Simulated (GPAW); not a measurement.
# Work function of 1T-CrSe2 monolayer at several levels, part 2 of 2

How far do functional and basis move the work function of 1T-CrSe2 monolayer?

GPAW 26.7.0; GPAW, PAW setups; layer in a repeated cell with vacuum, relaxation of atoms and in-plane cell (the session's first sound run).

So far, upper work function (eV): step 3 (the slab's potential, PBE, GPAW) 5.56; step 6 (revPBE) 5.48; step 7 (RPBE) 5.49; step 8 (LDA) 5.69; step 9 (mode fd, grid spacing 0.18 Å, PBE, GPAW) 5.56.

## 10. Atomic orbitals: mode = "lcao"

Atom-centred orbitals end a few angstrom from the surface, which tests how much the density's tail matters.

run.py

```python
import json
import numpy as np
from ase import Atoms
from gpaw import GPAW

slab = Atoms(
    ['Se', 'Cr', 'Se'],
    positions=[
        [1.72529, 0.99610, 8.00000],
        [-0.00000, -0.00000, 9.49638],
        [-0.00000, 1.99219, 10.99277]],
    cell=[[3.45058, -0.0, 0.0], [-1.72529, 2.98829, 0.0], [0.0, 0.0, 18.9928]],
    pbc=[True, True, False],
    magmoms=[0.0, 3.0, 0.0])

slab.calc = GPAW(mode='lcao', basis='dzp', h=0.18, xc='PBE', kpts={'size': (12, 12, 1), 'gamma': True},
                 occupations={'name': 'fermi-dirac', 'width': 0.05}, nbands='120%',
                 convergence={'density': 1e-05}, maxiter=200,
                 poissonsolver={'dipolelayer': 'xy'},
                 symmetry={'tolerance': 1e-3}, txt='slab.txt')
result = {}
energy = slab.get_potential_energy()
fermi = slab.calc.get_fermi_level()
v = slab.calc.get_electrostatic_potential().mean((0, 1)) - fermi
n = slab.calc.get_pseudo_density().mean((0, 1))
L = slab.cell[2, 2]
z = np.arange(len(v)) * L / len(v)
low, high = slab.positions[:, 2].min(), slab.positions[:, 2].max()
below, above = np.interp([low - 5.8, high + 5.8], z, v)
slopes = [np.interp(x, z, np.gradient(v, z)) for x in (low - 5.8, high + 5.8)]
eps = np.array([[slab.calc.get_eigenvalues(k, s) for k in range(len(slab.calc.get_ibz_k_points()))]
                for s in range(slab.calc.get_number_of_spins())]) - fermi
top, bottom = eps[eps < 0].max(), eps[eps > 0].min()
dipole = slab.get_dipole_moment()[2]
print(f'energy {energy:.4f} eV, Fermi level {fermi:.4f} eV, dipole {dipole:.5f} e A')
print(f'potential 5.8 A off the faces, from the Fermi level: lower {below:.4f} eV, upper {above:.4f} eV')
print(f'slope of the potential there: lower {slopes[0]:.5f}, upper {slopes[1]:.5f} eV/A')
print(f'nearest levels on the mesh: {top:.4f} and {bottom:.4f} eV')
print('magnetic moment', round(slab.get_magnetic_moment(), 3))
result.update(energy=energy, fermi=fermi, dipole=dipole, below=below, above=above, slopes=slopes, edges=[top, bottom],
              z=z.tolist(), v=v.tolist(), n=n.tolist(), positions=slab.positions.tolist(),
              forces=slab.get_forces(apply_constraint=False).tolist(), moments=slab.get_magnetic_moments().tolist())
json.dump(result, open('result.json', 'w'))
```

Launch:

```console
> OMP_NUM_THREADS=1 OPENBLAS_NUM_THREADS=1 python run.py
```

Elapsed: 73 s, on 1 thread of Arm Neoverse V1, shared host; peak memory 0.25 GiB.

Numbers from this step:

| Quantity | Value |
| --- | --- |
| dipole along the normal | -3.20e-4 e·Å |
| levels nearest the Fermi level on the mesh | -0.005121, 0.01287 eV from the Fermi level |
| upper work function | 5.458 eV |
| lower work function | 5.452 eV |
| site moments | -0.1420, 2.397, -0.1420 μB |
| sum of the site moments | 2.113 μB |

The upper face's work function is 5.458 eV, against 5.559 eV in the first plane-wave PBE run at this geometry.

## 11. Cost and result by level

Times are for 1 thread of Arm Neoverse V1, shared host. Results by setting:

```tsv
no.	run	upper work function (eV)	lower work function (eV)	time	memory (GiB)
1	pw	5.559	5.553	42 s	0.23
2	optPBE vdW	5.787	5.781	54 s	0.36
3	vdW DF2	5.930	5.925	52 s	0.36
4	revPBE	5.483	5.478	42 s	0.23
5	RPBE	5.492	5.486	42 s	0.23
6	LDA	5.691	5.685	54 s	0.22
7	fd	5.562	5.556	4.1 min	0.51
8	lcao	5.458	5.452	73 s	0.25
```

## 12. Side by side

Results and costs are gathered.

This step: comparison of work functions, dipole and cost (GPAW 26.7.0).

Ladder, by row:

```tsv
step	code	work function, upper (eV)	work function, lower (eV)	dipole (e Å)	wall time (s)	peak memory (GiB)	threads
pw	GPAW	5.559	5.553	-7.53e-5	42.42	0.23	1
optPBE-vdW	GPAW	5.787	5.781	-7.55e-5	53.73	0.36	1
vdW-DF2	GPAW	5.93	5.925	-7.56e-5	52.13	0.36	1
revPBE	GPAW	5.483	5.478	-7.59e-5	41.78	0.23	1
RPBE	GPAW	5.492	5.486	-7.61e-5	42.15	0.23	1
LDA	GPAW	5.691	5.685	-7.21e-5	53.79	0.22	1
fd	GPAW	5.562	5.556	-3.19e-4	243.6	0.51	1
lcao	GPAW	5.458	5.452	-3.20e-4	72.52	0.25	1
```

## 13. A changed run

One more run, with changed settings.

This step: GPAW, PAW setups; slab in vacuum (GPAW 26.7.0).

Changes to run.py since step 10:

```diff
@@ -3,3 +3,3 @@
 from ase import Atoms
-from gpaw import GPAW
+from gpaw import GPAW, PW
 
@@ -15,5 +15,5 @@
 
-slab.calc = GPAW(mode='lcao', basis='dzp', h=0.18, xc='PBE', kpts={'size': (12, 12, 1), 'gamma': True},
-                 occupations={'name': 'fermi-dirac', 'width': 0.05}, nbands='120%',
-                 convergence={'density': 1e-05}, maxiter=200,
+slab.calc = GPAW(mode=PW(400), xc='PBE', kpts={'size': (12, 12, 1), 'gamma': True},
+                 occupations={'name': 'fermi-dirac', 'width': 0.05}, nbands='160%',
+                 convergence={'density': 1e-05}, maxiter=75,
                  poissonsolver={'dipolelayer': 'xy'},
@@ -28,4 +28,4 @@
 low, high = slab.positions[:, 2].min(), slab.positions[:, 2].max()
-below, above = np.interp([low - 5.8, high + 5.8], z, v)
-slopes = [np.interp(x, z, np.gradient(v, z)) for x in (low - 5.8, high + 5.8)]
+below, above = np.interp([low - 1.0, high + 1.0], z, v)
+slopes = [np.interp(x, z, np.gradient(v, z)) for x in (low - 1.0, high + 1.0)]
 eps = np.array([[slab.calc.get_eigenvalues(k, s) for k in range(len(slab.calc.get_ibz_k_points()))]
@@ -35,3 +35,3 @@
 print(f'energy {energy:.4f} eV, Fermi level {fermi:.4f} eV, dipole {dipole:.5f} e A')
-print(f'potential 5.8 A off the faces, from the Fermi level: lower {below:.4f} eV, upper {above:.4f} eV')
+print(f'potential 1.0 A off the faces, from the Fermi level: lower {below:.4f} eV, upper {above:.4f} eV')
 print(f'slope of the potential there: lower {slopes[0]:.5f}, upper {slopes[1]:.5f} eV/A')
```

It took 43 s on 1 thread; peak memory 0.23 GiB.

The run finished. A setting was moved off its sound value on purpose, so it serves as a test and not as the result.

The fault put into the input: the potential probed 1 A off the face (probe = 1.0).

## 14. Results

| Property | Result |
| --- | --- |
| work function, upper and lower face | 5.559 and 5.553 eV |
| dipole along the normal | -7.5e-5 e Å, near the numerical noise |

What this shows: With plane waves and PBE the work function is 5.56 eV on the upper face and 5.55 eV on the lower. Over the sound runs of the table the upper face's work function spans 5.458 (lcao) to 5.930 eV (vdW-DF2). Atomic orbitals miss the plane-wave value by -0.10 eV, since they describe the tail of the density in the vacuum poorly. The starting lattice was a guess from atomic radii; the relaxation moved it by 7 %. One magnetic start was tried; another order may lie lower. The layer's cell and atoms come from the relaxation; spin-orbit coupling and temperature are left out.

[Logs are printed without paths, hosts, clocks, repeated set-up lines and the standing remarks that a program may print on its own settings, such as how far it seeks lower states.]

[Hosts, paths, dates, database ids (printed as entryN), source tags and the programs' standing remarks are cut or masked in the printed files.]
